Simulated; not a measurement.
# Br and Li on Al(100), bridge start, 2x2 cell: work function, bands and core levels, part 2 of 3

What would XPS and UPS show for Br and Li on Al(100), bridge start, 2x2 cell?

DFT, PBE, plane-wave PAW, default files, scalar-relativistic.

So far, work function, upper face (eV): step 2 (the clean face) 4.27; step 3 (relaxing the atoms) 3.76.

### Step 4. Layer-resolved bands, DOS and potential

The main run: bands along the zone's path, each state's share in the top and middle regions, the DOS and the planar potential. The cell holds 4 small cells, so the bands are unfolded.

File input.yaml:

```yaml
crystal:
  lattice:
    - [5.713422792, 0.0, 0.0]
    - [0.0, 5.713422792, 0.0]
    - [0.0, 0.0, 25.13]
  atoms:
    - { symbol: Br, position: [-0.0992372897, 0.0, 0.7379704699] }
    - { symbol: Li, position: [0.8375795361, 0.5, 0.7203009417] }
    - { symbol: Al, position: [-0.0169587945, 0.0, 0.6339295249] }
    - { symbol: Al, position: [0.4768793589, 0.0, 0.6218796815] }
    - { symbol: Al, position: [0.0088123473, 0.5, 0.6177804642] }
    - { symbol: Al, position: [0.5065852948, 0.5, 0.6225767564] }
    - { symbol: Al, position: [0.2503190718, 0.2490722543, 0.5393840186] }
    - { symbol: Al, position: [0.7496561747, 0.2481036453, 0.5409866961] }
    - { symbol: Al, position: [0.2503190718, 0.7509277457, 0.5393840186] }
    - { symbol: Al, position: [0.7496561747, 0.7518963547, 0.5409866961] }
    - { symbol: Al, position: [0.0, 0.0, 0.459212097] }
    - { symbol: Al, position: [0.5, 0.0, 0.459212097] }
    - { symbol: Al, position: [0.0, 0.5, 0.459212097] }
    - { symbol: Al, position: [0.5, 0.5, 0.459212097] }
    - { symbol: Al, position: [0.25, 0.25, 0.378830084] }
    - { symbol: Al, position: [0.75, 0.25, 0.378830084] }
    - { symbol: Al, position: [0.25, 0.75, 0.378830084] }
    - { symbol: Al, position: [0.75, 0.75, 0.378830084] }
    - { symbol: Al, position: [0.0, 0.0, 0.29844807] }
    - { symbol: Al, position: [0.5, 0.0, 0.29844807] }
    - { symbol: Al, position: [0.0, 0.5, 0.29844807] }
    - { symbol: Al, position: [0.5, 0.5, 0.29844807] }
kpoints:
  mp_grid: { grid: [8, 8, 1] }
scf:
  occupations: { method: fermi_dirac, width: 0.05 }
  n_extra_bands: 25
hamiltonian:
  xc: pbe
  pseudopotentials: { kind: paw }
output:
  forces: true
  write_potential: true
  volumetric_format: []
  efg: { contact_densities: true }
  dos:
    projected:
      site_lists:
        adsorbate: [0, 1]
        layer_1: [2, 3, 4, 5]
        layer_2: [6, 7, 8, 9]
        layer_3: [10, 11, 12, 13]
        other_layers: [14, 15, 16, 17, 18, 19, 20, 21]
    de: 0.05
    e_range: [-30, 12]
    method: { smearing: { sigma: 0.15, scheme: gaussian } }
  eigenstates:
    kpoints:
      - [0.0, 0.0, 0.0]
      - [-0.07142857, -0.07142857, 0.0]
      - [-0.14285714, -0.14285714, 0.0]
      - [-0.21428571, -0.21428571, 0.0]
      - [-0.28571429, -0.28571429, 0.0]
      - [-0.35714286, -0.35714286, 0.0]
      # [... 24 more points ...]
      - [0.0, -0.2, 0.0]
      - [0.0, -0.1, 0.0]
    e_range: [-8.0, 4.0]
    unfold:
      supercell_matrix: [[2, 0, 0], [0, 2, 0], [0, 0, 1]]
      layers:
        axis: 3
        edges: [0.139276, 0.420214, 0.420314, 0.58168, 0.58178, 0.897141]
efield:
  axis: 3
  dipole_correction: true
```

The run is started by

```sh
> dft run input.yaml --threads 4 --pin off --max-ram 12288MiB --backend cpu --events-out ev --progress --plain --runs-dir out
```

Elapsed: 2.2 min, on 4 threads of Arm Neoverse V1, shared host; peak memory 2.5 GiB; 8.6 min of CPU time.

Numbers from this step:

| Quantity | Value |
| --- | --- |
| free energy | -13736.4764 eV |
| energy at zero smearing | -13736.4348 eV |
| smearing term TS | 0.08321 eV |
| Fermi energy | 1.315 eV |
| share of occupied states in no projected shell | 0.0137 of the occupied states in the window |
| DOS at the Fermi level | 9.886 states/eV/cell |
| work function, upper face | 3.715 eV |
| work function, lower face | 4.305 eV |

A(k,E), total over k along the path and E. Zero: Fermi level.

Ten even steps from '0' (0.03 eV⁻¹) to '9' (4.23 eV⁻¹), each cell a mean:
```
44542135274321214113121200012675474
34441342544411112442121122222354623
23456413532212222312312022222178522
55764225355100000332201122211345265
86541453421211112232010411123226578
36425554220011111021022133322102843
44556444300000000022321022220014854
99633534200000000002223211000133269
56454341120000000004232200001431295
85452331012100000122322211134211528
53425112100122122110332144431015155
56431100210001110001431122111251435
33231210012110001112122511123523563
13322121111111111211145322355235621
11223121111111111111123155532364311
00331112101111111110123422224544100
00011201200001100000211422354440000
00022020021000000012002355435400000
00002212002210001220011233552000000
00001111100122222100110244210000000
00000220110000000001202200000000000
00000112012000000021021100000000000
```
Columns: k along the path (Å⁻¹) from 0 to 3.75; rows upwards: E (eV) from -7.7 to 3.39.

A(k,E), top over k along the path and E. Zero: Fermi level.

Ten even steps from '_' (0.01 eV⁻¹) to '@' (1.05 eV⁻¹), each cell a mean:
```
==++++==::::==**--@@++--::::::::::::--**..--::::__..__..--==##**==##==
--======::==**--**==++**--::::::--####--::--....::::----::--==++##----
----++==**++::--++::::::==++****++--::--==..--..::::::::::::==####::--
##**##**++::::++::==--....::::....::----::....::----::::::----==::####
@@##++==..==++..::....----::::::--------..::..++::::::------::::++%%@@
--**::::++++--::....__....::--::..........::--..----------::....##==--
==--++****::----..__________..________::--::::..------::..__..====++==
@@##**::::==::::::____________________..::::--::::..........==--..++@@
--==::------::__..::..______________..--::--::--__..____::==--..::**--
------==::..::..__..::..________..::::..--::::::....::--++--..::**..--
==::==..--....::..__..::::::::::::::..__::----..==++++==::..::**::====
::--::....::....::..____..........__..::----::::----::..::--**::--::::
::----++::--::..::::--::::......::::::--::--==##--======++%%====++--::
====++======++==------------------------==++####**++**%%%%++==##++====
--======++--==----------::::::::--------::--++--##%%##++==++**==--==--
....::------::--::::::--::::::::::::::::::--::==--------==++--::......
__..__....--....--........::::..........--::..==::----++--......______
________::..--__..--..______________..--..__--..====--::....__________
________..::..::__..::::..______..::::..__::............______________
__________....::::____..::--::--::..____..::__......__________________
____________::__::::__________________..::__::________________________
______________::__::::______________::::__::__________________________
```
Columns: k along the path (Å⁻¹) from 0 to 3.75; rows upwards: E (eV) from -7.7 to 3.39.

A(k,E), middle over k along the path and E. Zero: Fermi level.

Values in eV⁻¹, 12 rows by 16 columns, each cell a mean:
```
0.62 0.60 0.34 0.54 0.78 0.40 0.07 0.34 0.32 0.24 0.20 0.15 0.24 0.72 0.73 0.66
0.48 0.88 0.53 0.60 0.70 0.22 0.10 0.23 0.36 0.27 0.19 0.31 0.28 0.56 0.92 0.44
0.93 0.65 0.62 0.70 0.51 0.20 0.16 0.21 0.41 0.21 0.30 0.28 0.33 0.37 0.88 0.95
0.82 0.80 0.81 0.69 0.18 0.05 0.07 0.07 0.35 0.32 0.23 0.36 0.27 0.15 0.83 0.85
1.31 0.84 0.75 0.49 0.17 0.05 0.03 0.04 0.28 0.44 0.36 0.11 0.13 0.40 0.36 1.39
1.06 0.74 0.55 0.22 0.14 0.20 0.16 0.19 0.20 0.43 0.28 0.40 0.47 0.27 0.49 0.96
0.96 0.56 0.22 0.12 0.18 0.09 0.11 0.10 0.15 0.42 0.34 0.26 0.21 0.48 0.52 1.01
0.33 0.31 0.21 0.14 0.12 0.17 0.16 0.17 0.14 0.28 0.46 0.47 0.56 0.46 0.83 0.33
0.09 0.38 0.21 0.18 0.10 0.12 0.14 0.13 0.10 0.20 0.57 0.38 0.43 0.78 0.62 0.06
0.03 0.31 0.26 0.16 0.20 0.07 0.06 0.06 0.17 0.16 0.48 0.69 0.84 0.77 0.10 0.03
0.02 0.12 0.36 0.24 0.11 0.23 0.24 0.24 0.14 0.22 0.32 0.98 0.66 0.11 0.03 0.02
0.01 0.02 0.33 0.25 0.24 0.06 0.05 0.05 0.21 0.21 0.43 0.11 0.06 0.03 0.02 0.01
```
Columns: k along the path (Å⁻¹) from 0 to 3.75; rows upwards: E (eV) from -7.7 to 3.39.

A(k,E), bottom over k along the path and E. Zero: Fermi level.

Ten even steps from '0' (0.01 eV⁻¹) to '9' (1.63 eV⁻¹), each cell a mean:
```
45551134264321114113121200013695474
34451342544310001431121122332354623
22456413432111111212302022222279522
65864225355100000332201133321345256
86541553421211112242020512233326688
36426654220011111021022133333102843
54566454300000000023222133321014865
98633534200000000002223211000143269
56464441121000000005322300001431295
85552331012100000122322211135311428
64425102101222222110332044441015166
56421100210001110001431132111141445
23220200012100000121021411112413552
02311020001111111110034211244125510
00112011000111111100013144421364200
00231102100011010000123411124543000
00011200200000000000211322464440000
00023020021000000012002366535300000
00002201002210001220011233452000000
00001211100122222100111244210000000
00000230110000000001103200000000000
00000013012000000021021100000000000
```
Columns: k along the path (Å⁻¹) from 0 to 3.75; rows upwards: E (eV) from -7.7 to 3.39.

Peaks of A(k,E) at the labelled points: for each region the eleven nearest the zero at most, each over 6 % of that point's highest, less those above the energy where the solved bands run out; weight and spread sum the levels within three half widths or 0.3 eV, so near peaks share levels. Peaks of the spectral function, the first 40 of 107 rows:

```tsv
point	weight on	E (eV)	A (1/eV)	weight near the peak	rms spread of levels (eV)
M	total	-2.58	3.534	2.009	0.036
M	total	-1.68	4.038	4.064	0.236
M	total	-1.26	4.06	3.877	0.221
M	total	-0.36	5.002	3.982	0.161
M	total	1.38	4.645	4.028	0.202
M	total	2.56	1.906	0.978	0.088
M	total	3.38	2.829	2.969	0.169
M	top	-4.72	0.167	0.07	0
M	top	-3.7	0.49	0.649	0.34
M	top	-3.2	0.514	0.511	0.241
M	top	-2.58	0.262	0.105	0.13
M	top	-1.7	0.704	0.536	0.219
M	top	-0.34	1.296	1.003	0.154
M	top	1.38	1.366	1.218	0.215
M	top	2.56	0.538	0.314	0.138
M	middle	-2.58	1.953	1.153	0.015
M	middle	-1.66	1.598	1.878	0.223
M	middle	-1.24	2.147	1.847	0.216
M	middle	-0.36	1.829	1.405	0.157
M	middle	1.38	1.44	1.26	0.197
M	middle	2.56	0.53	0.239	0.033
M	middle	3.36	1.093	1.119	0.172
M	bottom	-2.58	1.317	0.751	0.019
M	bottom	-1.68	1.743	1.647	0.223
M	bottom	-1.26	1.561	1.599	0.217
M	bottom	-0.36	1.878	1.571	0.168
M	bottom	1.4	1.848	1.549	0.195
M	bottom	2.56	0.837	0.424	0.033
Γ	total	-6.54	1.565	0.975	0.028
Γ	total	-5.42	0.224	0.056	0.033
Γ	total	-4.72	0.868	0.477	0
Γ	total	-3.96	0.914	0.918	0.25
Γ	total	-3.46	0.93	1.039	0.293
Γ	total	-2.22	0.856	0.953	0.201
Γ	total	-1.92	1.032	0.949	0.198
Γ	total	0.14	0.299	0.155	0.297
Γ	total	0.82	1.32	0.81	0.073
Γ	total	2.2	1.418	0.971	0.153
Γ	total	3.36	1.445	0.906	0.115
Γ	top	-6.54	0.452	0.279	0.029
```

The DOS has structure finer than the step of the table below, so its rows give means over 1 eV, whole bins alone (the curve runs from -17.3 to 3.12 eV). Peaks (eV: height): total -4.0: 12.8, 0.6: 10.6, 1.7: 14.4, 2.5: 13.6; Al 3p -0.7: 7.10, 0.7: 7.44, 1.6: 9.32, 2.5: 7.95; Al 3s -2.9: 3.14, 0.0: 2.83, 1.7: 3.57, 2.5: 2.97; Br 4p -3.9: 3.96, -3.3: 3.45; Li 2p* 1.7: 1.32, 2.5: 1.70.

* holds the states left over by the projection beside any projected weight of its own. Table of DOS by E, zero at the Fermi level; means over each step; values in states/eV/cell:

```tsv
E (eV)	total	Al 3p	Al 3s	Br 4p	Li 2p*	Li 2s	Br 4s
-16	0.197	0.0118	0.00216	3.4e-5	0	0.00499	0.178
-15	1.80	0.107	0.0197	3.1e-4	0	0.0458	1.63
-14	0	0	0	0	0	0	0
-13	0	0	0	0	0	0	0
-12	0	0	0	0	0	0	0
-11	0.380	0.0989	0.280	1.0e-4	2.5e-4	8.5e-4	2.4e-5
-10	1.88	0.898	0.972	7.9e-4	0.00216	0.00348	3.4e-4
-9	2.81	1.65	1.14	0.00187	0.00512	0.00419	7.6e-4
-8	3.94	2.46	1.45	0.00880	0.0102	0.00785	0.00311
-7	4.39	2.82	1.52	0.0226	0.0166	0.00554	0.00428
-6	5.95	3.72	2.05	0.119	0.0322	0.0102	0.0133
-5	6.57	3.87	2.13	0.490	0.0496	0.0151	0.0165
-4	9.29	4.52	2.17	2.40	0.0979	0.0976	0.0101
-3	9.28	4.82	2.37	1.94	0.132	0.0116	0.00103
-2	8.31	5.63	2.22	0.290	0.151	0.0212	0.00490
-1	9.10	6.26	2.37	0.184	0.265	0.0195	0.00782
0	8.60	5.81	2.27	0.105	0.388	0.0182	0.00739
1	9.33	6.11	2.35	0.0709	0.654	0.125	0.0174
2	11.0	6.89	2.57	0.0669	1.12	0.370	0.0286
```

Sums over each group's atoms; a table of it gives point samples, which can step over narrow peaks. The DOS of the group by E, zero at the Fermi level; 7 of 11 lines; values in states/eV:

```tsv
E (eV)	other layers: Al 3p	layer 1: Al 3p	layer 3: Al 3p	layer 2: Al 3p	other layers: Al 3s	adsorbate: Br 4p	layer 1: Al 3s
-16	0	1.0e-5	0	0	0	0	1.8e-6
-15	0	0.0112	1.0e-5	2.0e-4	0	3.3e-5	0.00203
-14	0	0	0	0	0	0	0
-13	0	0	0	0	0	0	0
-12	0	0	0	0	0	0	0
-11	0.00687	0.00325	0.00182	0.00340	0.0235	2.4e-5	0.00420
-10	0.295	0.0768	0.240	0.167	0.307	4.4e-4	0.0605
-9	0.711	0.221	0.590	0.413	0.526	0.00175	0.162
-8	1.27	0.373	0.605	0.874	0.739	0.0102	0.409
-7	1.14	0.414	0.543	0.727	0.574	0.0170	0.321
-6	1.21	0.523	0.801	0.692	0.715	0.109	0.526
-5	1.56	0.734	1.00	0.826	0.881	0.464	0.618
-4	2.00	1.32	1.09	1.19	1.13	3.32	0.479
-3	2.11	0.919	0.957	1.05	1.12	1.93	0.563
-2	2.17	1.12	0.916	0.985	0.959	0.303	0.525
-1	2.29	1.31	0.895	0.929	0.875	0.172	0.433
0	2.64	1.71	0.948	1.03	0.986	0.107	0.624
1	2.31	1.34	1.01	0.872	0.890	0.0625	0.315
2	2.61	1.56	1.06	1.04	0.991	0.0590	0.463
```

This run's widths, added to any smearing of the DOS itself: Gaussian 0.6 eV, Lorentzian 0.1 eV plus 0.08 an eV of depth. Table of intensity by binding energy, zero at the Fermi level; values in % of the maximum within 13 eV:

```tsv
binding energy (eV)	21.2 eV	100 eV	1486.7 eV	5950 eV
-1	0.836	1.89	1.38	1.53
0	5.45	25.1	14.2	15.4
1	12.5	49.4	29.5	31.9
2	19.9	51.0	34.8	37.0
3	73.9	83.5	79.7	80.6
4	88.3	92.4	90.2	90.8
5	25.9	46.8	38.2	41.1
6	9.19	32.3	23.0	26.0
7	4.22	23.1	15.8	18.3
8	2.66	18.7	13.1	15.6
9	1.73	13.3	10.0	12.4
10	1.12	8.69	7.45	9.72
11	0.573	4.41	3.95	5.75
12	-	3.30	2.68	4.68
13	-	4.88	3.85	7.55
14	-	12.0	9.41	19.4
15	-	41.2	32.2	67.6
16	-	28.9	22.7	47.5
17	-	8.13	6.37	13.2
```

Maxima picked by a test of local sharpness, so broad peaks and shoulders can be missing; peaks within 0.45 eV of a curve's cut are left out. Valence peaks, by row:

```tsv
photon energy (eV)	binding energy (eV)	height (% of the maximum within 13 eV)	main shell	its share (%)
21.2	3.6	100	Br 4p	96.95
100	15.35	47.62	Br 4s	96.97
100	3.65	100	Br 4p	64.22
100	1.55	51.53	Al 3p	53.63
1487	15.35	37.28	Br 4s	98.81
1487	3.6	100	Br 4p	80.27
5950	15.35	78.27	Br 4s	99.43
5950	3.6	100	Br 4p	77.16
```

From the Fermi level. Planar mean, electrostatic potential against z:

```tsv
z (Å)	planar mean, electrostatic potential (eV)
0.0	3.90
0.5	4.02
1.0	4.14
1.5	4.25
2.0	4.31
2.5	4.31
3.0	4.30
3.5	4.30
4.0	4.30
4.5	4.28
5.0	4.22
5.5	3.98
6.0	3.17
6.5	0.511
7.0	-4.72
7.5	-5.90
8.0	-5.14
8.5	-2.15
9.0	-5.10
9.5	-6.11
10.0	-5.33
10.5	-2.18
11.0	-4.95
11.5	-6.04
12.0	-5.39
12.5	-2.15
13.0	-4.78
13.5	-6.10
14.0	-5.50
14.5	-1.98
15.0	-3.61
15.5	-5.74
16.0	-5.40
16.5	-1.54
17.0	1.87
17.5	1.96
18.0	-1.27
18.5	-2.96
19.0	-0.502
19.5	2.70
20.0	3.48
20.5	3.66
21.0	3.70
21.5	3.71
22.0	3.71
22.5	3.72
23.0	3.72
23.5	3.72
24.0	3.72
24.5	3.76
```

(Continued in part 3 of 3.)

[Logs are printed without paths, hosts, clocks, repeated set-up lines and the standing remarks that a program may print on its own settings, such as how far it seeks lower states.]

[Hosts, paths, dates, database ids (printed as entryN), source tags and the programs' standing remarks are cut or masked in the printed files.]

[Maps of the electrostatic potential energy from the program leave out the sawtooth potential of an applied field or a dipole correction, so their vacuum need not be flat; work functions include it.]
